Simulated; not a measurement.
## RbZnCl3 (model cell, started as cubic perovskite with Zn in the octahedra): heat capacity C_V against temperature, fitted and tested on a withheld row

System: RbZnCl3 (model cell, started as cubic perovskite with Zn in the octahedra), 1 Rb, 1 Zn and 3 Cl in the cell, space group Pm-3m. Cell as run: a = 4.898, b = 4.898, c = 4.898 Å, angles 90.0, 90.0, 90.0°, 5 atoms. From the study “RbZnCl3 (model cell, started as cubic perovskite with Zn in the octahedra): phonons and vibrational spectra”.

Method: DFT PBEsol, scalar-relativistic, plane waves, PAW; PAW set soft_1. Settings shared by all rows: cutoff 420 eV, 8×8×8 k-mesh, 2×2×2 q-mesh, fixed occupations, PAW set soft 1. The program's warnings: vibrations at or below zero. Without the field, the optical modes at Γ span 54 to 218 cm⁻¹. With the macroscopic field of the longitudinal modes the top of the zone-centre spectrum lies at 265 cm⁻¹, against 218 cm⁻¹ without it. The starting cell was built on a prototype and not taken from a measurement, so the phase need not exist. These are harmonic frequencies at zero temperature: anharmonic shifts, linewidths and thermal expansion are left out.

Harmonic thermodynamic functions per atom, from the density of states. Interpolated from a 2×2×2 q mesh.

The table, with one value held back:

| temperature (K) | heat capacity C_V (J/mol-atom/K) |
| --- | --- |
| 0 | 0.00 |
| 50 | 12.70 |
| 100 | 19.70 |
| 200 | 23.30 |
| 300 | ? |
| 400 | 24.50 |
| 500 | 24.66 |
| 600 | 24.74 |
| 700 | 24.79 |
| 800 | 24.83 |
| 900 | 24.85 |
| 1000 | 24.87 |

Q: Fit the rows given and predict the heat capacity C_V at temperature = 300 K.

**Law.** At high temperature the harmonic heat capacity approaches 3R as C_V = 3R (1 − Θ²/20T² + b/T⁴), a parabola in 1/T², with Θ the second-moment Debye temperature. Only rows above 0.85 × 3R are used. In symbols, C_V = c0 + c1 w + c2 w², w = 10⁴/T², with heat capacity C_V in J/mol-atom/K.

**Fit.** Least squares on 8 rows gives c0 = 24.9393, c1 = -7.17 and c2 = 2.4515.

| temperature (K) | w | computed | fit | computed − fit |
| --- | --- | --- | --- | --- |
| 200 | 0.25 | 23.30 | 23.300 | 0.000 |
| 400 | 0.0625 | 24.50 | 24.501 | -0.001 |
| 500 | 0.04 | 24.66 | 24.656 | 0.004 |
| 600 | 0.027778 | 24.74 | 24.742 | -0.002 |
| 700 | 0.020408 | 24.79 | 24.794 | -0.004 |
| 800 | 0.015625 | 24.83 | 24.828 | 0.002 |
| 900 | 0.012346 | 24.85 | 24.851 | -0.001 |
| 1000 | 0.01 | 24.87 | 24.868 | 0.002 |

The intercept, 24.94, stands against 3R = 24.94 J/(mol K). From the linear term, Θ = √(−20 × 10⁴ c1 / c0) = 240 K.

**Prediction.** At temperature = 300 K, w = 0.11111, so the law predicts 24.173 J/mol-atom/K. The computed value is 24.17 J/mol-atom/K, within one unit of its last digit of the prediction. The row lies between fitted rows, so this is an interpolation. The miss is of the size of the rounding of the printed values.

Run time: 3.4 min on 4 threads of Arm Neoverse V2, shared host (DFPT phonons, PBEsol, RbZnCl3, 5 atoms, k-mesh 8×8×8, cutoff 420 eV, q-mesh 2×2×2).

[Hosts, paths, dates, database ids (printed as entryN), source tags and the programs' standing remarks are cut or masked in the printed files.]
